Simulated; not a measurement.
# Simulated STM of Rh(110)-(1x2)-O, top site

Aim: Tersoff-Hamann images and vacuum spectra of Rh(110)-(1x2)-O, top site.

Program: an electronic-structure code. Level of theory: plane-wave DFT, PBE-D3(BJ), built-in PAW, in the first sound run; inputs show where later runs differ. Results are calculated unless marked as measured.

## Step 1: Starting point

The cell holds 11 atoms: 10 Rh and 1 O. Cell: a = 7.600 Å, b = 2.687 Å, c = 24.495 Å, α = 90.0°, β = 90.0°, γ = 90.0°. Vacuum lies along c.

Structure file:

```cif
data_structure
_symmetry_space_group_name_H-M 'P 1'
_symmetry_Int_Tables_number 1
_cell_length_a 7.6000
_cell_length_b 2.6870
_cell_length_c 24.4952
_cell_angle_alpha 90.000
_cell_angle_beta 90.000
_cell_angle_gamma 90.000
_cell_volume 500.22
loop_
_atom_site_label
_atom_site_type_symbol
_atom_site_fract_x
_atom_site_fract_y
_atom_site_fract_z
_atom_site_occupancy
Rh1 Rh 0.00000 0.00000 0.34701 1
Rh2 Rh 0.50000 0.00000 0.34701 1
Rh3 Rh 0.25000 0.50000 0.40185 1
Rh4 Rh 0.75000 0.50000 0.40185 1
Rh5 Rh 0.00000 0.00000 0.45670 1
Rh6 Rh 0.50000 0.00000 0.45670 1
Rh7 Rh 0.25000 0.50000 0.51155 1
Rh8 Rh 0.75000 0.50000 0.51155 1
Rh9 Rh 0.00000 0.00000 0.56640 1
Rh10 Rh 0.50000 0.00000 0.56640 1
O11 O 0.00000 0.00000 0.65299 1
```

## Step 2: Relaxation

The structure is relaxed first, because levels and dipoles at a surface follow the positions of the outer atoms.

The input, input.yaml:

```yaml
crystal:
  lattice:
    - [7.6, 0.0, 0.0]
    - [0.0, 2.6870057685, 0.0]
    - [0.0, 0.0, 24.4952036547]
  atoms:
    - { symbol: Rh, position: [0.0, 0.0, 0.3470067087] }
    - { symbol: Rh, position: [0.5, 0.0, 0.3470067087] }
    - { symbol: Rh, position: [0.25, 0.5, 0.4018542986] }
    - { symbol: Rh, position: [0.75, 0.5, 0.4018542986] }
    - { symbol: Rh, position: [0.0, 0.0, 0.4567018885] }
    - { symbol: Rh, position: [0.5, 0.0, 0.4567018885] }
    - { symbol: Rh, position: [0.25, 0.5, 0.5115494784] }
    - { symbol: Rh, position: [0.75, 0.5, 0.5115494784] }
    - { symbol: Rh, position: [0.0, 0.0, 0.5663970683] }
    - { symbol: Rh, position: [0.5, 0.0, 0.5663970683] }
    - { symbol: O, position: [0.0, 0.0, 0.6529932913] }
kpoints:
  mp_grid: { grid: [4, 10, 1] }
hamiltonian:
  xc: pbe
  dispersion: d3bj
scf:
  occupations: { method: fermi_dirac, width: 0.1 }
  convergence: { dr2_threshold: 1.0e-08 }
efield:
  axis: 3
  dipole_correction: true
  ramp_position: 0.97
  ramp_width: 0.06
relax:
  f_tol: 0.015
  max_steps: 90
  constraints: [{ sites: [0, 1, 2, 3] }]
output:
  write_potential: true
  write_density: true
  volumetric_format: npy
```

Launch:

```
$ dft run input.yaml --threads 4 --pin off --max-ram 6144MiB --backend cpu --events-out ev --progress --plain --runs-dir out
```

Numbers of over 12 decimals in the logs are rounded to 6 here.

Log:

```text
Engine: dft, x86_64-unknown-linux-gnu
Pseudopotentials: kind: paw
Pseudopotential: Rh, paw, valence charge 17, recommended cutoff 420 eV (normal), Rh.paw
Pseudopotential: O, paw, valence charge 6, recommended cutoff 420 eV (normal), O.paw
Functional definition: PBE
  parameter kappa = 0.804
  parameter beta = 0.066725
  exchange = pbe_x(kappa = kappa, mu = beta*pi^2/3)
  correlation = pbe_c(beta = beta)
Crystal: 11 atoms, lattice volume = 500.223 Å³
Basis set: ecut = 420 eV, 9853 PW (Γ), exchange–correlation on 108×36×360 points (8 copies of the dense FFT grid, shifted against one another)
Bands: 106, of which v1, the nominal top of the filled ones, is band 88 counted from 1 (87 counted from 0)
Symmetry: 4 space group operations
Space group: Pmm2 (ITA 25), of the structure as read, at distance tolerance 7.9e-5 Å
k-points: 18 of 40
Non-local potential: Rh, projectors of the file, l = 0: 3, l = 1: 2, l = 2: 2, l = 3: 1
Non-local potential: O, projectors of the file, l = 0: 2, l = 1: 2, l = 2: 1
PAW form: soft (Blöchl's): semilocal exchange-correlation on the pseudo side does not see the compensation charge
PAW one-centre angular grid: Rh, 590 points (default); XC on 64 Gauss nodes
PAW one-centre angular grid: O, 110 points (default); XC on 64 Gauss nodes
Initial density: superposition of atomic densities (neutral atoms: chi_scale 0, normalization atom), corrected by the library's trained network
Initial wavefunctions: pseudopotential atomic-orbital guess
Functional: x = pbe(κ = 0.804, μ = 0.219515), c = pbe(β = 0.066725)
SCF iter   1: F=—  HF=-64591.979664 eV  |F-HF|=—  |Δ(HF+E_count)|=         —  Δρ=2.17e-2  dr2=1.13e1  ethr=1.77e-3  p=-0.299 e·Å  D=-1.08e-1 V/Å  ΔV_dip=2.65 eV  dr2_dipole=1.21e0  V_vac-E_F(+/−)=7.06/4.42 eV  ⟨swp⟩=8.6  Hψ=8611  notcnv=0  defer=25
efield: sawtooth ramp at fractional position 0.9700 (set: `efield.ramp_position`, or a place that a band, a saddle search or an elastic batch's reference lends), width 0.0600; the density the first Hamiltonian is built on has a dipole p = -0.299 e·Å; the dipole correction subtracts the counter field D = -1.08e-1 V/Å, which shifts the + side's vacuum level by +2.65 eV against the − side's; the planar-averaged density in the ramp window peaks in size at 1.8e-5 e/Å³
preconditioner: auto → LDOS  [metal: Δε(μ)=0.012 eV  Ē_g=5.334 eV  σ=0.100 eV  W_gap=0.03  n_scr=76 (ndim 8)  ℏωp=16.3 eV  f_vac=0.630  D(μ)=19.99/eV (n_scr^D=168)  β→1.0]
SCF iter   2: F=—  HF=-64591.704556 eV  |F-HF|=—  |Δ(HF+E_count)|=   2.75e-1  Δρ=7.43e-3  dr2=1.69e-1  ethr=1.77e-3  p=-0.280 e·Å  D=-1.01e-1 V/Å  ΔV_dip=2.48 eV  dr2_dipole=3.77e-3  V_vac-E_F(+/−)=7.25/4.77 eV  ⟨swp⟩=2.4  Hψ=2334  notcnv=0  defer=38
SCF iter   3: F=—  HF=-64591.761832 eV  |F-HF|=—  |Δ(HF+E_count)|=   5.73e-2  Δρ=3.81e-3  dr2=1.10e-1  ethr=9.58e-5  p=-0.289 e·Å  D=-1.05e-1 V/Å  ΔV_dip=2.56 eV  dr2_dipole=2.25e-3  V_vac-E_F(+/−)=7.26/4.69 eV  ⟨swp⟩=2.0  Hψ=3171  notcnv=0  defer=38
SCF iter   4: F=—  HF=-64591.760170 eV  |F-HF|=—  |Δ(HF+E_count)|=   1.66e-3  Δρ=1.32e-3  dr2=2.32e-2  ethr=6.22e-5  p=-0.288 e·Å  D=-1.04e-1 V/Å  ΔV_dip=2.55 eV  dr2_dipole=1.65e-3  V_vac-E_F(+/−)=7.27/4.72 eV  ⟨swp⟩=1.6  Hψ=1896  notcnv=0  defer=38
SCF iter   5: F=—  HF=-64591.760842 eV  |F-HF|=—  |Δ(HF+E_count)|=   6.72e-4  Δρ=3.75e-4  dr2=1.35e-3  ethr=1.32e-5  p=-0.287 e·Å  D=-1.04e-1 V/Å  ΔV_dip=2.55 eV  dr2_dipole=2.02e-6  V_vac-E_F(+/−)=7.27/4.72 eV  ⟨swp⟩=1.4  Hψ=1913  notcnv=0  defer=38
SCF iter   6: F=—  HF=-64591.761015 eV  |F-HF|=—  |Δ(HF+E_count)|=   1.73e-4  Δρ=1.13e-4  dr2=6.78e-5  ethr=7.69e-7  p=-0.287 e·Å  D=-1.04e-1 V/Å  ΔV_dip=2.55 eV  dr2_dipole=4.65e-7  V_vac-E_F(+/−)=7.27/4.72 eV  ⟨swp⟩=2.1  Hψ=2702  notcnv=0  defer=38
SCF iter   7: F=—  HF=-64591.760695 eV  |F-HF|=—  |Δ(HF+E_count)|=   3.20e-4  Δρ=5.36e-5  dr2=2.38e-5  ethr=3.85e-8  p=-0.287 e·Å  D=-1.04e-1 V/Å  ΔV_dip=2.55 eV  dr2_dipole=2.73e-7  V_vac-E_F(+/−)=7.27/4.72 eV  ⟨swp⟩=2.6  Hψ=3196  notcnv=0  defer=38
SCF iter   8: F=—  HF=-64591.760698 eV  |F-HF|=—  |Δ(HF+E_count)|=   3.02e-6  Δρ=1.78e-5  dr2=2.98e-6  ethr=1.35e-8  p=-0.287 e·Å  D=-1.04e-1 V/Å  ΔV_dip=2.55 eV  dr2_dipole=4.89e-8  V_vac-E_F(+/−)=7.27/4.72 eV  ⟨swp⟩=2.1  Hψ=2633  notcnv=0  defer=38
SCF iter   9: F=—  HF=-64591.761847 eV  |F-HF|=—  |Δ(HF+E_count)|=   1.15e-3  Δρ=5.02e-6  dr2=3.99e-7  ethr=1.70e-9  p=-0.287 e·Å  D=-1.04e-1 V/Å  ΔV_dip=2.55 eV  dr2_dipole=3.86e-8  V_vac-E_F(+/−)=7.27/4.72 eV  ⟨swp⟩=1.8  Hψ=2494  notcnv=0  defer=38
SCF iter  10: F=—  HF=-64591.761848 eV  |F-HF|=—  |Δ(HF+E_count)|=   4.67e-7  Δρ=2.22e-6  dr2=4.45e-8  ethr=2.27e-10  p=-0.287 e·Å  D=-1.04e-1 V/Å  ΔV_dip=2.55 eV  dr2_dipole=2.18e-9  V_vac-E_F(+/−)=7.27/4.72 eV  ⟨swp⟩=2.1  Hψ=2741  notcnv=0  defer=38
SCF iter  11: F=-64591.761848 eV  HF=-64591.761848 eV  |F-HF|=8.43e-8  |Δ(HF+E_count)|=   9.02e-9  Δρ=7.82e-7  dr2=6.70e-9  ethr=5.68e-12  p=-0.287 e·Å  D=-1.04e-1 V/Å  ΔV_dip=2.55 eV  dr2_dipole=4.36e-11  V_vac-E_F(+/−)=7.27/4.72 eV  ⟨swp⟩=10.4  Hψ=14147  notcnv=0
SCF 1 converged in 11 iterations: F = -64591.761848 eV  dr2 = 6.70e-9
  greatest PAW one-centre occupation: 1.000 electrons in one spin orbital (limit 2), on the Rh atom at site 4 (counted from 0), in its partial waves of l = 0
relax step   1: F+E_penalty+E_count = -64591.76184773 eV  Δ(F+E_penalty+E_count) = +0.000e0 eV  max|allowed force component| = 4.453e0 eV/Å  Δτ_max = 0.0000 Å  (11 SCF iters, accepted)
Initial density: handed on by an earlier stage of this run
Initial wavefunctions: those handed on with the density
iter 1 solved again at ethr=2.44e-3 eV; its pass at ethr=3.10e-3 eV (dr2=4.30e0 eV) is discarded
SCF iter   1: F=—  HF=-64593.084037 eV  |F-HF|=—  |Δ(HF+E_count)|=         —  Δρ=1.58e-2  dr2=4.02e0  ethr=2.44e-3  p=-0.287 e·Å  D=-1.04e-1 V/Å  ΔV_dip=2.55 eV  dr2_dipole=1.04e0  V_vac-E_F(+/−)=7.23/4.68 eV  ⟨swp⟩=1.0  Hψ=6332  notcnv=0  defer=39
efield: sawtooth ramp at fractional position 0.9700 (set: `efield.ramp_position`, or a place that a band, a saddle search or an elastic batch's reference lends), width 0.0600; the density the first Hamiltonian is built on has a dipole p = -0.287 e·Å; the dipole correction subtracts the counter field D = -1.04e-1 V/Å, which shifts the + side's vacuum level by +2.55 eV against the − side's; the planar-averaged density in the ramp window peaks in size at 3.5e-6 e/Å³
preconditioner: auto → LDOS  [metal: Δε(μ)=0.007 eV  Ē_g=5.468 eV  σ=0.100 eV  W_gap=0.02  n_scr=76 (ndim 8)  ℏωp=16.3 eV  f_vac=0.634  D(μ)=18.69/eV (n_scr^D=148)  β→1.0]
[...]
relax step   3: F+E_penalty+E_count = -64592.72358670 eV  Δ(F+E_penalty+E_count) = +2.313e-1 eV  max|allowed force component| = 8.153e0 eV/Å  Δτ_max = 0.1947 Å  (11 SCF iters, rejected (line search))
[...]
relax step   4: F+E_penalty+E_count = -64593.21823045 eV  Δ(F+E_penalty+E_count) = -2.634e-1 eV  max|allowed force component| = 8.875e-1 eV/Å  Δτ_max = 0.0945 Å  (11 SCF iters, accepted)
[...]
relax step   5: F+E_penalty+E_count = -64593.24817467 eV  Δ(F+E_penalty+E_count) = -2.994e-2 eV  max|allowed force component| = 2.021e-1 eV/Å  Δτ_max = 0.0988 Å  (10 SCF iters, accepted)
SCF iter   1: F=—  HF=-64593.249245 eV  |F-HF|=—  |Δ(HF+E_count)|=         —  Δρ=1.04e-3  dr2=2.83e-3  ethr=2.79e-5  p=-0.178 e·Å  D=-6.44e-2 V/Å  ΔV_dip=1.58 eV  dr2_dipole=2.41e-4  V_vac-E_F(+/−)=6.23/4.65 eV  ⟨swp⟩=2.1  Hψ=3504  notcnv=0  defer=40
efield: sawtooth ramp at fractional position 0.9700 (set: `efield.ramp_position`, or a place that a band, a saddle search or an elastic batch's reference lends), width 0.0600; the density the first Hamiltonian is built on has a dipole p = -0.178 e·Å; the dipole correction subtracts the counter field D = -6.44e-2 V/Å, which shifts the + side's vacuum level by +1.58 eV against the − side's; the planar-averaged density in the ramp window peaks in size at 3.9e-6 e/Å³
preconditioner: auto → LDOS  [metal: Δε(μ)=0.020 eV  Ē_g=5.583 eV  σ=0.100 eV  W_gap=0.05  n_scr=76 (ndim 8)  ℏωp=16.3 eV  f_vac=0.639  D(μ)=18.71/eV (n_scr^D=148)  β→1.0]
SCF iter   2: F=—  HF=-64593.248796 eV  |F-HF|=—  |Δ(HF+E_count)|=   4.50e-4  Δρ=4.19e-4  dr2=1.12e-3  ethr=1.61e-6  p=-0.181 e·Å  D=-6.55e-2 V/Å  ΔV_dip=1.60 eV  dr2_dipole=1.42e-4  V_vac-E_F(+/−)=6.25/4.65 eV  ⟨swp⟩=2.3  Hψ=3847  notcnv=0  defer=40
SCF iter   3: F=—  HF=-64593.248756 eV  |F-HF|=—  |Δ(HF+E_count)|=   3.94e-5  Δρ=1.56e-4  dr2=1.21e-4  ethr=6.38e-7  p=-0.181 e·Å  D=-6.53e-2 V/Å  ΔV_dip=1.60 eV  dr2_dipole=1.67e-6  V_vac-E_F(+/−)=6.25/4.65 eV  ⟨swp⟩=2.0  Hψ=3156  notcnv=0  defer=40
SCF iter   4: F=—  HF=-64593.248776 eV  |F-HF|=—  |Δ(HF+E_count)|=   2.02e-5  Δρ=5.26e-5  dr2=3.66e-5  ethr=6.85e-8  p=-0.181 e·Å  D=-6.55e-2 V/Å  ΔV_dip=1.60 eV  dr2_dipole=2.03e-6  V_vac-E_F(+/−)=6.25/4.65 eV  ⟨swp⟩=3.1  Hψ=3588  notcnv=0  defer=40
SCF iter   5: F=—  HF=-64593.248421 eV  |F-HF|=—  |Δ(HF+E_count)|=   3.55e-4  Δρ=3.43e-5  dr2=8.21e-6  ethr=2.08e-8  p=-0.181 e·Å  D=-6.55e-2 V/Å  ΔV_dip=1.60 eV  dr2_dipole=2.88e-7  V_vac-E_F(+/−)=6.25/4.65 eV  ⟨swp⟩=2.1  Hψ=2720  notcnv=0  defer=40
SCF iter   6: F=—  HF=-64593.249549 eV  |F-HF|=—  |Δ(HF+E_count)|=   1.13e-3  Δρ=1.14e-5  dr2=1.11e-6  ethr=4.66e-9  p=-0.181 e·Å  D=-6.55e-2 V/Å  ΔV_dip=1.60 eV  dr2_dipole=2.00e-9  V_vac-E_F(+/−)=6.25/4.65 eV  ⟨swp⟩=1.9  Hψ=1968  notcnv=0  defer=40
SCF iter   7: F=—  HF=-64593.249551 eV  |F-HF|=—  |Δ(HF+E_count)|=   1.93e-6  Δρ=4.63e-6  dr2=1.71e-7  ethr=6.33e-10  p=-0.181 e·Å  D=-6.55e-2 V/Å  ΔV_dip=1.61 eV  dr2_dipole=3.26e-9  V_vac-E_F(+/−)=6.25/4.65 eV  ⟨swp⟩=2.1  Hψ=2934  notcnv=0  defer=40
SCF iter   8: F=—  HF=-64593.249552 eV  |F-HF|=—  |Δ(HF+E_count)|=   6.42e-7  Δρ=1.49e-6  dr2=1.77e-8  ethr=9.71e-11  p=-0.181 e·Å  D=-6.55e-2 V/Å  ΔV_dip=1.61 eV  dr2_dipole=1.20e-10  V_vac-E_F(+/−)=6.25/4.65 eV  ⟨swp⟩=1.9  Hψ=2584  notcnv=0  defer=40
SCF iter   9: F=-64593.249552 eV  HF=-64593.249552 eV  |F-HF|=5.51e-8  |Δ(HF+E_count)|=   7.91e-8  Δρ=5.98e-7  dr2=2.63e-9  ethr=5.68e-12  p=-0.181 e·Å  D=-6.55e-2 V/Å  ΔV_dip=1.61 eV  dr2_dipole=4.29e-12  V_vac-E_F(+/−)=6.25/4.65 eV  ⟨swp⟩=9.3  Hψ=13044  notcnv=0
SCF 6 converged in 9 iterations: F = -64593.249552 eV  dr2 = 2.63e-9
relax step   6: F+E_penalty+E_count = -64593.24955218 eV  Δ(F+E_penalty+E_count) = -1.378e-3 eV  max|allowed force component| = 9.708e-3 eV/Å  Δτ_max = 0.0132 Å  (9 SCF iters, accepted)
NSCF: frozen V_eff on 18 k-points
the band table was solved once a step of the walk had ended and its energy, with any forces and stress, was formed, with the checks that follow a solve (9721 applications of the Hamiltonian). They found nothing against the state; the energy, forces and stress were not computed again (output.eigenvalues in the input reference)
WARN: The output density's exchange-correlation potential varies sharply where the density is thin. Do not read a vacuum level from v_tot or v_xc, or from such a field of the output density. On a cell that repeats whose density bears no net charge and no dipole along the vacuum's axis use v_es (v_loc + v_h of the components); under efield.dipole_correction with no amplitude use v_es + v_field, which holds any externa [...]
SCF converged after 9 iterations
Free energy (F): -64593.249552 eV
Harris-Foulkes:  -64593.249552 eV  (|F-HF|=5.51e-8)
Internal energy: -64592.638726 eV  (E = F + TS)
E sigma→0 (E₀):  -64592.944139 eV
Entropy (-TS):   -0.610826 eV (-55.530 meV/atom)
Fermi energy:    2.375271 eV
Dipole field:    D = -0.065533 V/Å  (p = -0.181159 e·Å, saw-weighted, corrected)
Work function:   Φ+ = 6.2520 eV   Φ− = 4.6468 eV
Levels:          The Fermi level and band energies are counted from a zero that moves with the ramp; work functions are not
--- Per-component energies (eV) ---
  E_band       = -4247.412489
  E_kinetic    = 5892.649863
  E_local      = -300140.659742  (includes V_loc(G=0)·N_el)
  E_nonlocal   = 3603.676346
  E_hartree    = 146010.845855
  E_xc         = -2281.441061
  E_vxc        = -2864.002286  (∫ρ·V_xc dr)
  E_paw        = -36029.154701  (= ΣΔE_a)
  E_vpaw       = -2750.240130  (= ΣTr[D̂ρ^β])
  E_aug_tail   = 0.011048  (compensation charges beyond the density's cutoff)
  E_efield     = 0.005936  (sawtooth field / dipole correction)
  E_vefield    = -10.526491  (∫n·V_field dr)
  E_ewald      = 118355.822756
  E_disp       = -4.395026  (pairwise vdW)
  E_smearing   = -0.610826  (= −TS)
  E_closure    = 0.000000  (closes the sum)
  Σ components = -64593.249552   (vs F -64593.249552, Δ=0.00e0)
--- Forces (eV/Å), atoms counted from 1 ---
  atom   1  Rh    -0.00000000    -0.00000000     0.50055184
  atom   2  Rh     0.00000000     0.00000000     0.97057032
  atom   3  Rh     0.01942995     0.00000000    -0.73100577
  atom   4  Rh    -0.01942995    -0.00000000    -0.73100577
  atom   5  Rh    -0.00000000     0.00000000    -0.00963960
  atom   6  Rh    -0.00000000    -0.00000000     0.00038186
  atom   7  Rh    -0.00970785     0.00000000    -0.00183504
  atom   8  Rh     0.00970785     0.00000000    -0.00183504
  atom   9  Rh    -0.00000000     0.00000000     0.00133630
  atom  10  Rh     0.00000000     0.00000000    -0.00527264
  atom  11  O     -0.00000000     0.00000000     0.00778265
  max |Σ_I F_I| component: 2.91e-5 eV/Å
--- Band table (eV; the first three rows and the last of 18) ---
  k-point 0: bands = [... 84 lower, 1.7122, 2.1143, 2.1709, 2.3813, 2.3836, 2.6025, 2.6181, 2.7152, ... 14 higher]
  k-point 1: bands = [... 84 lower, 1.8275, 1.8565, 2.0142, 2.0804, 2.1311, 2.2042, 2.4241, 2.4728, ... 14 higher]
  k-point 2: bands = [... 84 lower, 1.6979, 1.8060, 1.9065, 2.0189, 2.0384, 2.1808, 2.3907, 2.4095, ... 14 higher]
  k-point 17: bands = [... 84 lower, 2.3616, 2.4992, 2.7014, 2.8030, 3.0433, 3.0521, 3.1591, 3.1752, ... 14 higher]
--- Relaxed structure (6 steps of the walk, 5 accepted, 0 SCFs on fresh bases) ---
  F+E_penalty+E_count = -64593.24955218 eV   max|allowed force component| = 9.708e-3 eV/Å
  atoms:
    - { symbol: Rh, position: [0.0, 0.0, 0.347007] }
    - { symbol: Rh, position: [0.5, 0.0, 0.347007] }
    - { symbol: Rh, position: [0.25, 0.500000, 0.401854] }
    - { symbol: Rh, position: [0.75, 0.500000, 0.401854] }
    - { symbol: Rh, position: [0, 0, 0.454772] }
    - { symbol: Rh, position: [0.5, 0, 0.455856] }
    - { symbol: Rh, position: [0.243354, 0.500000, 0.514080] }
    - { symbol: Rh, position: [0.756646, 0.500000, 0.514080] }
    - { symbol: Rh, position: [0, 0, 0.567608] }
    - { symbol: Rh, position: [0.5, 0, 0.561107] }
    - { symbol: O, position: [0, 0, 0.637699] }
```

The job ended after 1.9 min (4 threads of AMD EPYC 7B13 (Zen 3), shared host; peak memory 1.7 GiB; 7.3 min of CPU time).

This run has no spin polarisation, although Rh can carry a moment.

The steps of the relaxation:

| step | energy less that of the first step (eV) | largest force component (eV/Å) |
| --- | --- | --- |
| 1 | 0.0000 | 4.4532 |
| 2 | -1.1930 | 3.2946 |
| 3 | -0.9617 | 8.1528 |
| 4 | -1.4564 | 0.8875 |
| 5 | -1.4863 | 0.2021 |
| 6 | -1.4877 | 0.0097 |

Relaxation step 3 was tried and not accepted.

Forces are held to the 4 operations that the run works with; a distortion that breaks them can't arise in this run.

The atoms that moved most (Å):

| atom | dx | dy | dz | length |
| --- | --- | --- | --- | --- |
| O11 | 0.000 | 0.000 | -0.375 | 0.375 |
| Rh10 | 0.000 | 0.000 | -0.130 | 0.130 |
| Rh8 | 0.051 | 0.000 | 0.062 | 0.080 |
| Rh7 | -0.051 | 0.000 | 0.062 | 0.080 |
| Rh5 | 0.000 | 0.000 | -0.047 | 0.047 |
| Rh9 | 0.000 | 0.000 | 0.030 | 0.030 |
| Rh6 | 0.000 | 0.000 | -0.021 | 0.021 |

This step gave:

| Quantity | Value |
| --- | --- |
| energy at zero smearing | -64592.9441 eV |
| work function, upper face | 6.252 eV |
| work function, lower face | 4.647 eV |
| dipole along the normal | -0.1812 e·Å |
| step between the vacuum levels | 1.605 eV |

The relaxation took 6 steps and lowered the energy by 1.5 eV; the largest force on the free atoms ends at 0.0097 eV/Å.

The work function of the upper face is 6.25 eV.

(Continued in part 2 of 4.)

[Logs are printed without paths, hosts, clocks, repeated set-up lines and the standing remarks that a program may print on its own settings, such as how far it seeks lower states.]

[Hosts, paths, dates, database ids (printed as entryN), source tags and the programs' standing remarks are cut or masked in the printed files.]
